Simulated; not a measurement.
# Simulated STM of Au(100)-(3x1)-Cl, hollow site

Wanted: filled- and empty-state images of Au(100)-(3x1)-Cl, hollow site.

Program: an electronic-structure code. Level of theory: plane-wave DFT, PBEsol, built-in PAW, in the first sound run; inputs show where later runs differ. Results are calculated unless marked as measured.

## 1. Starting point

The cell holds 13 atoms: 12 Au and 1 Cl. Its edges and angles: a = 8.655 Å, b = 2.885 Å, c = 24.435 Å, α = 90.0°, β = 90.0°, γ = 90.0°. Vacuum lies along c.

## 2. Relaxation

The structure is relaxed first, because levels and dipoles at a surface follow the positions of the outer atoms.

input.yaml

```yaml
crystal:
  lattice:
    - [8.6549870017, 0.0, 0.0]
    - [0.0, 2.8849956672, 0.0]
    - [0.0, 0.0, 24.4350574132]
  atoms:
    - { symbol: Au, position: [0.16666667, 0.5, 0.3478608565] }
    - { symbol: Au, position: [0.5, 0.5, 0.3478608565] }
    - { symbol: Au, position: [0.83333333, 0.5, 0.3478608565] }
    - { symbol: Au, position: [0.0, 0.0, 0.431347462] }
    - { symbol: Au, position: [0.33333333, 0.0, 0.431347462] }
    - { symbol: Au, position: [0.66666667, 0.0, 0.431347462] }
    - { symbol: Au, position: [0.16666667, 0.5, 0.5148340676] }
    - { symbol: Au, position: [0.5, 0.5, 0.5148340676] }
    - { symbol: Au, position: [0.83333333, 0.5, 0.5148340676] }
    - { symbol: Au, position: [0.0, 0.0, 0.5983206732] }
    - { symbol: Au, position: [0.33333333, 0.0, 0.5983206732] }
    - { symbol: Au, position: [0.66666667, 0.0, 0.5983206732] }
    - { symbol: Cl, position: [0.1666666667, 0.5, 0.6521391435] }
kpoints:
  mp_grid: { grid: [4, 10, 1] }
hamiltonian:
  xc: pbesol
scf:
  occupations: { method: fermi_dirac, width: 0.1 }
  convergence: { dr2_threshold: 1.0e-08 }
efield:
  axis: 3
  dipole_correction: true
  ramp_position: 0.97
  ramp_width: 0.06
relax:
  f_tol: 0.015
  max_steps: 90
  constraints: [{ sites: [0, 1, 2, 3, 4, 5] }]
output:
  write_potential: true
  write_density: true
  volumetric_format: npy
```

Launch:

```sh
> dft run input.yaml --threads 4 --pin off --max-ram 6144MiB --backend cpu --events-out ev --progress --plain --runs-dir out
```

Numbers of over 12 decimals in the logs are rounded to 6 here.

The program printed:

```text
Engine: dft, aarch64-unknown-linux-gnu
Pseudopotentials: kind: paw
Pseudopotential: Au, paw, valence charge 19, recommended cutoff 420 eV (normal), Au.paw
Pseudopotential: Cl, paw, valence charge 7, recommended cutoff 420 eV (normal), Cl.paw
Functional definition: PBEsol
  exchange = pbesol_x
  correlation = pbesol_c
Crystal: 13 atoms, lattice volume = 610.134 Å³
Basis set: ecut = 420 eV, 11949 PW (Γ), exchange–correlation on 120×40×360 points (8 copies of the dense FFT grid, shifted against one another)
Bands: 141, of which v1, the nominal top of the filled ones, is band 118 counted from 1 (117 counted from 0)
Symmetry: 4 space group operations
Space group: Pmm2 (ITA 25), of the structure as read, at distance tolerance 8.5e-5 Å
k-points: 18 of 40
Non-local potential: Au, projectors of the file, l = 0: 3, l = 1: 2, l = 2: 2, l = 3: 1
Non-local potential: Cl, projectors of the file, l = 0: 2, l = 1: 2, l = 2: 2
PAW form: soft (Blöchl's): semilocal exchange-correlation on the pseudo side does not see the compensation charge
PAW frozen core: Au, regenerated for the run's functional, and the local potential with it (the file was generated under x = pbe(κ = 0.804, μ = 0.219515), c = pbe(β = 0.066725))
PAW frozen core: Cl, regenerated for the run's functional, and the local potential with it (the file was generated under x = pbe(κ = 0.804, μ = 0.219515), c = pbe(β = 0.066725))
PAW one-centre angular grid: Au, 590 points (default); XC on 64 Gauss nodes
PAW one-centre angular grid: Cl, 110 points (default); XC on 64 Gauss nodes
Initial density: superposition of atomic densities (neutral atoms: chi_scale 0, normalization atom), corrected by the library's trained network
Initial wavefunctions: pseudopotential atomic-orbital guess
Functional: x = pbesol(κ = 0.804, μ = 0.123457), c = pbesol(β = 0.046)
SCF iter   1: F=—  HF=-157142.162845 eV  |F-HF|=—  |Δ(HF+E_count)|=         —  Δρ=5.49e-3  dr2=2.53e0  ethr=1.77e-3  p=-0.042 e·Å  D=-1.23e-2 V/Å  ΔV_dip=0.30 eV  dr2_dipole=1.14e0  V_vac-E_F(+/−)=5.01/4.71 eV  ⟨swp⟩=8.1  Hψ=11374  notcnv=0  defer=121
efield: sawtooth ramp at fractional position 0.9700 (set: `efield.ramp_position`, or a place that a band, a saddle search or an elastic batch's reference lends), width 0.0600; the density the first Hamiltonian is built on has a dipole p = -0.042 e·Å; the dipole correction subtracts the counter field D = -1.23e-2 V/Å, which shifts the + side's vacuum level by +0.30 eV against the − side's; the planar-averaged density in the ramp window peaks in size at 8.5e-6 e/Å³
preconditioner: auto → LDOS  [metal: Δε(μ)=0.014 eV  Ē_g=9.030 eV  σ=0.100 eV  W_gap=0.03  n_scr=122 (ndim 8)  ℏωp=17.7 eV  f_vac=0.595  D(μ)=4.83/eV (n_scr^D=22)  β→1.0]
SCF iter   2: F=—  HF=-157142.052379 eV  |F-HF|=—  |Δ(HF+E_count)|=   1.10e-1  Δρ=3.24e-3  dr2=7.70e-2  ethr=1.08e-3  p=0.030 e·Å  D=8.96e-3 V/Å  ΔV_dip=-0.22 eV  dr2_dipole=3.92e-4  V_vac-E_F(+/−)=5.02/5.24 eV  ⟨swp⟩=2.2  Hψ=3114  notcnv=0  defer=217
SCF iter   3: F=—  HF=-157142.046144 eV  |F-HF|=—  |Δ(HF+E_count)|=   6.24e-3  Δρ=2.28e-3  dr2=4.22e-2  ethr=3.28e-5  p=0.011 e·Å  D=3.30e-3 V/Å  ΔV_dip=-0.08 eV  dr2_dipole=2.98e-3  V_vac-E_F(+/−)=5.04/5.12 eV  ⟨swp⟩=3.3  Hψ=5524  notcnv=0  defer=217
SCF iter   4: F=—  HF=-157142.035083 eV  |F-HF|=—  |Δ(HF+E_count)|=   1.11e-2  Δρ=4.13e-4  dr2=1.40e-3  ethr=1.80e-5  p=0.025 e·Å  D=7.32e-3 V/Å  ΔV_dip=-0.18 eV  dr2_dipole=5.13e-7  V_vac-E_F(+/−)=5.02/5.20 eV  ⟨swp⟩=2.0  Hψ=3939  notcnv=0  defer=209
SCF iter   5: F=—  HF=-157142.034790 eV  |F-HF|=—  |Δ(HF+E_count)|=   2.93e-4  Δρ=5.99e-5  dr2=3.40e-5  ethr=5.95e-7  p=0.024 e·Å  D=7.00e-3 V/Å  ΔV_dip=-0.17 eV  dr2_dipole=7.82e-6  V_vac-E_F(+/−)=5.02/5.19 eV  ⟨swp⟩=2.9  Hψ=4246  notcnv=0  defer=209
SCF iter   6: F=—  HF=-157142.034726 eV  |F-HF|=—  |Δ(HF+E_count)|=   6.45e-5  Δρ=2.30e-5  dr2=4.08e-6  ethr=1.44e-8  p=0.024 e·Å  D=7.15e-3 V/Å  ΔV_dip=-0.17 eV  dr2_dipole=2.83e-7  V_vac-E_F(+/−)=5.02/5.19 eV  ⟨swp⟩=2.4  Hψ=4217  notcnv=0  defer=209
SCF iter   7: F=—  HF=-157142.034896 eV  |F-HF|=—  |Δ(HF+E_count)|=   1.70e-4  Δρ=6.20e-6  dr2=2.88e-7  ethr=1.74e-9  p=0.024 e·Å  D=7.19e-3 V/Å  ΔV_dip=-0.18 eV  dr2_dipole=3.53e-9  V_vac-E_F(+/−)=5.02/5.19 eV  ⟨swp⟩=2.8  Hψ=4695  notcnv=0  defer=209
SCF iter   8: F=—  HF=-157142.034896 eV  |F-HF|=—  |Δ(HF+E_count)|=   4.66e-7  Δρ=2.24e-6  dr2=4.97e-8  ethr=1.23e-10  p=0.024 e·Å  D=7.21e-3 V/Å  ΔV_dip=-0.18 eV  dr2_dipole=7.65e-10  V_vac-E_F(+/−)=5.02/5.19 eV  ⟨swp⟩=2.3  Hψ=3826  notcnv=0  defer=209
SCF iter   9: F=-157142.034896 eV  HF=-157142.034896 eV  |F-HF|=5.14e-8  |Δ(HF+E_count)|=   1.31e-9  Δρ=8.42e-7  dr2=7.31e-9  ethr=4.26e-12  p=0.024 e·Å  D=7.21e-3 V/Å  ΔV_dip=-0.18 eV  dr2_dipole=2.35e-12  V_vac-E_F(+/−)=5.02/5.19 eV  ⟨swp⟩=10.4  Hψ=18165  notcnv=0
SCF 1 converged in 9 iterations: F = -157142.034896 eV  dr2 = 7.31e-9
  greatest PAW one-centre occupation: 1.001 electrons in one spin orbital (limit 2), on the Au atom at site 8 (counted from 0), in its partial waves of l = 0
relax step   1: F+E_penalty+E_count = -157142.03489644 eV  Δ(F+E_penalty+E_count) = +0.000e0 eV  max|allowed force component| = 3.490e0 eV/Å  Δτ_max = 0.0000 Å  (9 SCF iters, accepted)
Initial density: handed on by an earlier stage of this run
Initial wavefunctions: those handed on with the density
iter 1 solved again at ethr=3.00e-4 eV; its pass at ethr=3.10e-3 eV (dr2=7.06e-1 eV) is discarded
SCF iter   1: F=—  HF=-157142.848119 eV  |F-HF|=—  |Δ(HF+E_count)|=         —  Δρ=5.39e-3  dr2=7.21e-1  ethr=3.00e-4  p=0.024 e·Å  D=7.21e-3 V/Å  ΔV_dip=-0.18 eV  dr2_dipole=1.97e-1  V_vac-E_F(+/−)=5.08/5.26 eV  ⟨swp⟩=1.6  Hψ=10135  notcnv=0  defer=181
efield: sawtooth ramp at fractional position 0.9700 (set: `efield.ramp_position`, or a place that a band, a saddle search or an elastic batch's reference lends), width 0.0600; the density the first Hamiltonian is built on has a dipole p = 0.024 e·Å; the dipole correction subtracts the counter field D = 7.21e-3 V/Å, which shifts the + side's vacuum level by -0.18 eV against the − side's; the planar-averaged density in the ramp window peaks in size at 5.2e-6 e/Å³
preconditioner: auto → LDOS  [metal: Δε(μ)=0.081 eV  Ē_g=8.996 eV  σ=0.100 eV  W_gap=0.20  n_scr=122 (ndim 8)  ℏωp=17.7 eV  f_vac=0.592  D(μ)=4.05/eV (n_scr^D=22)  β→1.0]
SCF iter   2: F=—  HF=-157142.829545 eV  |F-HF|=—  |Δ(HF+E_count)|=   1.86e-2  Δρ=4.35e-3  dr2=5.29e-1  ethr=3.00e-4  p=-0.043 e·Å  D=-1.29e-2 V/Å  ΔV_dip=0.31 eV  dr2_dipole=7.75e-2  V_vac-E_F(+/−)=5.49/5.17 eV  ⟨swp⟩=2.7  Hψ=3787  notcnv=0  defer=181
[...]
SCF iter   8: F=-157142.902377 eV  HF=-157142.902377 eV  |F-HF|=8.09e-9  |Δ(HF+E_count)|=   4.90e-8  Δρ=8.96e-7  dr2=7.62e-9  ethr=4.26e-12  p=-0.054 e·Å  D=-1.60e-2 V/Å  ΔV_dip=0.39 eV  dr2_dipole=6.59e-10  V_vac-E_F(+/−)=5.58/5.19 eV  ⟨swp⟩=10.3  Hψ=17979  notcnv=0
SCF 3 converged in 8 iterations: F = -157142.902377 eV  dr2 = 7.62e-9
relax step   3: F+E_penalty+E_count = -157142.90237741 eV  Δ(F+E_penalty+E_count) = -1.396e-1 eV  max|allowed force component| = 2.770e-1 eV/Å  Δτ_max = 0.1368 Å  (8 SCF iters, accepted)
[...]
relax step   4: F+E_penalty+E_count = -157142.92541738 eV  Δ(F+E_penalty+E_count) = -2.304e-2 eV  max|allowed force component| = 1.748e-2 eV/Å  Δτ_max = 0.1098 Å  (8 SCF iters, accepted)
SCF iter   1: F=—  HF=-157142.925733 eV  |F-HF|=—  |Δ(HF+E_count)|=         —  Δρ=3.38e-4  dr2=1.11e-3  ethr=7.21e-6  p=-0.070 e·Å  D=-2.09e-2 V/Å  ΔV_dip=0.51 eV  dr2_dipole=1.38e-4  V_vac-E_F(+/−)=5.69/5.18 eV  ⟨swp⟩=2.9  Hψ=4887  notcnv=0  defer=207
efield: sawtooth ramp at fractional position 0.9700 (set: `efield.ramp_position`, or a place that a band, a saddle search or an elastic batch's reference lends), width 0.0600; the density the first Hamiltonian is built on has a dipole p = -0.070 e·Å; the dipole correction subtracts the counter field D = -2.09e-2 V/Å, which shifts the + side's vacuum level by +0.51 eV against the − side's; the planar-averaged density in the ramp window peaks in size at 3.4e-6 e/Å³
preconditioner: auto → LDOS  [metal: Δε(μ)=0.040 eV  Ē_g=9.015 eV  σ=0.100 eV  W_gap=0.10  n_scr=122 (ndim 8)  ℏωp=17.7 eV  f_vac=0.590  D(μ)=4.82/eV (n_scr^D=22)  β→1.0]
SCF iter   2: F=—  HF=-157142.925690 eV  |F-HF|=—  |Δ(HF+E_count)|=   4.35e-5  Δρ=2.37e-4  dr2=8.92e-4  ethr=4.71e-7  p=-0.072 e·Å  D=-2.15e-2 V/Å  ΔV_dip=0.52 eV  dr2_dipole=8.14e-5  V_vac-E_F(+/−)=5.71/5.18 eV  ⟨swp⟩=2.9  Hψ=4873  notcnv=0  defer=207
SCF iter   3: F=—  HF=-157142.925515 eV  |F-HF|=—  |Δ(HF+E_count)|=   1.75e-4  Δρ=5.56e-5  dr2=2.95e-5  ethr=3.80e-7  p=-0.071 e·Å  D=-2.11e-2 V/Å  ΔV_dip=0.52 eV  dr2_dipole=2.72e-7  V_vac-E_F(+/−)=5.70/5.18 eV  ⟨swp⟩=2.1  Hψ=3799  notcnv=0  defer=207
SCF iter   4: F=—  HF=-157142.925440 eV  |F-HF|=—  |Δ(HF+E_count)|=   7.52e-5  Δρ=1.28e-5  dr2=1.72e-6  ethr=1.25e-8  p=-0.071 e·Å  D=-2.12e-2 V/Å  ΔV_dip=0.52 eV  dr2_dipole=1.19e-8  V_vac-E_F(+/−)=5.70/5.18 eV  ⟨swp⟩=3.0  Hψ=4851  notcnv=0  defer=207
SCF iter   5: F=—  HF=-157142.925564 eV  |F-HF|=—  |Δ(HF+E_count)|=   1.24e-4  Δρ=3.71e-6  dr2=2.00e-7  ethr=7.31e-10  p=-0.071 e·Å  D=-2.12e-2 V/Å  ΔV_dip=0.52 eV  dr2_dipole=1.30e-8  V_vac-E_F(+/−)=5.70/5.18 eV  ⟨swp⟩=2.2  Hψ=3622  notcnv=0  defer=207
SCF iter   6: F=—  HF=-157142.925564 eV  |F-HF|=—  |Δ(HF+E_count)|=   5.70e-8  Δρ=1.14e-6  dr2=2.02e-8  ethr=8.49e-11  p=-0.071 e·Å  D=-2.12e-2 V/Å  ΔV_dip=0.52 eV  dr2_dipole=3.49e-9  V_vac-E_F(+/−)=5.70/5.18 eV  ⟨swp⟩=2.1  Hψ=3682  notcnv=0  defer=207
SCF iter   7: F=-157142.925564 eV  HF=-157142.925564 eV  |F-HF|=8.82e-9  |Δ(HF+E_count)|=   4.79e-8  Δρ=3.58e-7  dr2=1.36e-9  ethr=4.26e-12  p=-0.071 e·Å  D=-2.12e-2 V/Å  ΔV_dip=0.52 eV  dr2_dipole=6.72e-11  V_vac-E_F(+/−)=5.70/5.18 eV  ⟨swp⟩=10.3  Hψ=17374  notcnv=0
SCF 5 converged in 7 iterations: F = -157142.925564 eV  dr2 = 1.36e-9
relax step   5: F+E_penalty+E_count = -157142.92556382 eV  Δ(F+E_penalty+E_count) = -1.464e-4 eV  max|allowed force component| = 1.178e-2 eV/Å  Δτ_max = 0.0130 Å  (7 SCF iters, accepted)
NSCF: frozen V_eff on 18 k-points
the band table was solved once a step of the walk had ended and its energy, with any forces and stress, was formed, with the checks that follow a solve (13635 applications of the Hamiltonian). They found nothing against the state; the energy, forces and stress were not computed again (output.eigenvalues in the input reference)
WARN: The output density's exchange-correlation potential varies sharply where the density is thin. Do not read a vacuum level from v_tot or v_xc, or from such a field of the output density. On a cell that repeats whose density bears no net charge and no dipole along the vacuum's axis use v_es (v_loc + v_h of the components); under efield.dipole_correction with no amplitude use v_es + v_field, which holds any externa [...]
SCF converged after 7 iterations
Free energy (F): -157142.925564 eV
Harris-Foulkes:  -157142.925564 eV  (|F-HF|=8.82e-9)
Internal energy: -157142.773490 eV  (E = F + TS)
E sigma→0 (E₀):  -157142.849527 eV
Entropy (-TS):   -0.152073 eV (-11.698 meV/atom)
Fermi energy:    3.554580 eV
Dipole field:    D = -0.021177 V/Å  (p = -0.071405 e·Å, saw-weighted, corrected)
Work function:   Φ+ = 5.7013 eV   Φ− = 5.1838 eV
Levels:          The Fermi level and band energies are counted from a zero that moves with the ramp; work functions are not
--- Per-component energies (eV) ---
  E_band       = -6331.731281
  E_kinetic    = 7413.306573
  E_local      = -374464.350150  (includes V_loc(G=0)·N_el)
  E_nonlocal   = 964.795864
  E_hartree    = 183764.370995
  E_xc         = -2817.098769
  E_vxc        = -3405.895747  (∫ρ·V_xc dr)
  E_paw        = -115433.326778  (= ΣΔE_a)
  E_vpaw       = -4365.781281  (= ΣTr[D̂ρ^β])
  E_aug_tail   = 0.017217  (compensation charges beyond the density's cutoff)
  E_efield     = 0.000756  (sawtooth field / dipole correction)
  E_vefield    = -2.570662  (∫n·V_field dr)
  E_ewald      = 143425.718623
  E_core_change = 3.792181  (= ΣΔE_core)
  E_smearing   = -0.152073  (= −TS)
  E_closure    = -0.000000  (closes the sum)
  Σ components = -157142.925564   (vs F -157142.925564, Δ=0.00e0)
--- Forces (eV/Å), atoms counted from 1 ---
  atom   1  Au     0.00000000     0.00000000     0.13052896
  atom   2  Au     0.00498352     0.00000000     0.10079448
  atom   3  Au    -0.00498352     0.00000000     0.10079448
  atom   4  Au     0.05835527     0.00000000    -0.17165321
  atom   5  Au    -0.05835527     0.00000000    -0.17165321
  atom   6  Au    -0.00000000     0.00000000    -0.03852192
  atom   7  Au     0.00000000     0.00000000     0.01177835
  atom   8  Au     0.00795220     0.00000000     0.00883849
  atom   9  Au    -0.00795220     0.00000000     0.00883849
  atom  10  Au     0.00365367     0.00000000     0.00879114
  atom  11  Au    -0.00365367     0.00000000     0.00879114
  atom  12  Au     0.00000000     0.00000000     0.00605616
  atom  13  Cl    -0.00000000     0.00000000    -0.00339595
  max |Σ_I F_I| component: 1.26e-5 eV/Å
--- Band table (eV; the first three rows and the last of 18) ---
  k-point 0: bands = [... 114 lower, 1.7304, 1.8037, 1.9143, 1.9720, 3.0771, 3.3655, 3.5127, 4.1566, ... 19 higher]
  k-point 1: bands = [... 114 lower, 1.7541, 1.8491, 2.0678, 2.4650, 2.9018, 3.4759, 3.6982, 4.5877, ... 19 higher]
  k-point 2: bands = [... 114 lower, 1.8474, 1.9764, 2.2948, 2.6819, 3.1481, 4.2570, 4.3292, 5.2771, ... 19 higher]
  k-point 17: bands = [... 114 lower, 3.9127, 3.9811, 4.7581, 4.7753, 4.8754, 5.3855, 5.7258, 5.8455, ... 19 higher]
--- Relaxed structure (5 steps of the walk, 5 accepted, 0 SCFs on fresh bases) ---
  F+E_penalty+E_count = -157142.92556382 eV   max|allowed force component| = 1.178e-2 eV/Å
  atoms:
    - { symbol: Au, position: [0.166667, 0.5, 0.347861] }
    - { symbol: Au, position: [0.500000, 0.5, 0.347861] }
    - { symbol: Au, position: [0.833333, 0.5, 0.347861] }
    - { symbol: Au, position: [1.6666666615193184e-9, 0.0, 0.431347462] }
    - { symbol: Au, position: [0.333333, 0.0, 0.431347462] }
    - { symbol: Au, position: [0.666667, 0.0, 0.431347462] }
    - { symbol: Au, position: [0.166667, 0.5, 0.515629] }
    - { symbol: Au, position: [0.496898, 0.5, 0.514489] }
    - { symbol: Au, position: [0.836435, 0.5, 0.514489] }
    - { symbol: Au, position: [-0.013757, 0.0, 0.598835] }
    - { symbol: Au, position: [0.347090, 0.0, 0.598835] }
    - { symbol: Au, position: [0.666667, 0.0, 0.595990] }
    - { symbol: Cl, position: [0.166667, 0.5, 0.669613] }
```

Run time: 2.9 min. Hardware: 4 threads of Arm Neoverse V2, shared host; peak memory 2.3 GiB; 12 min of CPU time.

This run has no spin polarisation although its electron count is odd.

The steps of the relaxation:

```tsv
step	energy less that of the first step (eV)	largest force component (eV/Å)
1	0.0000	3.4905
2	-0.7279	0.7477
3	-0.8675	0.2770
4	-0.8905	0.0175
5	-0.8907	0.0118
```

Forces are held to the 4 operations that the run works with; a distortion that breaks them can't arise in this run.

The atoms that moved most (Å):

```tsv
atom	dx	dy	dz	length
Cl13	0.000	0.000	0.427	0.427
Au11	0.119	0.000	0.013	0.120
Au10	-0.119	0.000	0.013	0.120
Au12	0.000	0.000	-0.057	0.057
Au9	0.027	0.000	-0.008	0.028
Au8	-0.027	0.000	-0.008	0.028
Au7	0.000	0.000	0.019	0.019
```

This step gave:

```
energy at zero smearing        : -157142.8495 eV
work function, upper face      : 5.701 eV
work function, lower face      : 5.184 eV
dipole along the normal        : -0.07141 e·Å
step between the vacuum levels : 0.5175 eV
```

The relaxation took 5 steps and lowered the energy by 0.89 eV; the largest force on the free atoms ends at 0.012 eV/Å.

The work function of the upper face is 5.70 eV.

[end of part 1 of 3]

[Logs are printed without paths, hosts, clocks, repeated set-up lines and the standing remarks that a program may print on its own settings, such as how far it seeks lower states.]

[Hosts, paths, dates, database ids (printed as entryN), source tags and the programs' standing remarks are cut or masked in the printed files.]
